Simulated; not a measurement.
Records of electronic-structure calculations.

```
Work function of Pt(111): what the settings cost and change
1.0
     2.77186    0.00000    0.00000
     1.38593    2.40050    0.00000
     0.00000    0.00000   31.57928
Pt
7
Direct
  0.00000 0.00000 0.28500
  0.33333 0.33333 0.35666
  0.66667 0.66667 0.42833
  0.00000 0.00000 0.50000
  0.33333 0.33333 0.57167
  0.66667 0.66667 0.64334
  0.00000 0.00000 0.71500
# method: plane-wave DFT, PBE, built-in PAW
# program: unnamed code
# settings of one run: metal Pt, face 111, setting cutoff 200 eV
# cost: 13 runs, 15 min in all on 2 threads of Arm Neoverse N1, shared host (the runs of this entry)
# notes: The program’s warnings: cutoff below recommended, model core unresolved on the dense grid and vacuum density over bound. Against the finest mesh, 26 points along a, the coarser ones are off by -0.30 (3), -0.06 (6) and -0.02 (11) eV. The program marks the value as in doubt in “cutoff 200 eV”. The ladder’s slabs use the tabulated experimental lattice constant (two decimals; a low-temperature value for the alkali metals).
# work function, cutoff 200 eV: 6.343 eV
# work function, cutoff 420 eV: 5.663 eV
# work function, cutoff 600 eV: 5.663 eV
# work function, mesh 3x3: 5.358 eV
```

[Logs are printed without paths, hosts, clocks, repeated set-up lines and the standing remarks that a program may print on its own settings, such as how far it seeks lower states.]

[Hosts, paths, dates, database ids (printed as entryN), source tags and the programs' standing remarks are cut or masked in the printed files.]

[Maps of the electrostatic potential energy from the program leave out the sawtooth potential of an applied field or a dipole correction, so their vacuum need not be flat; planar profiles and work functions include it.]
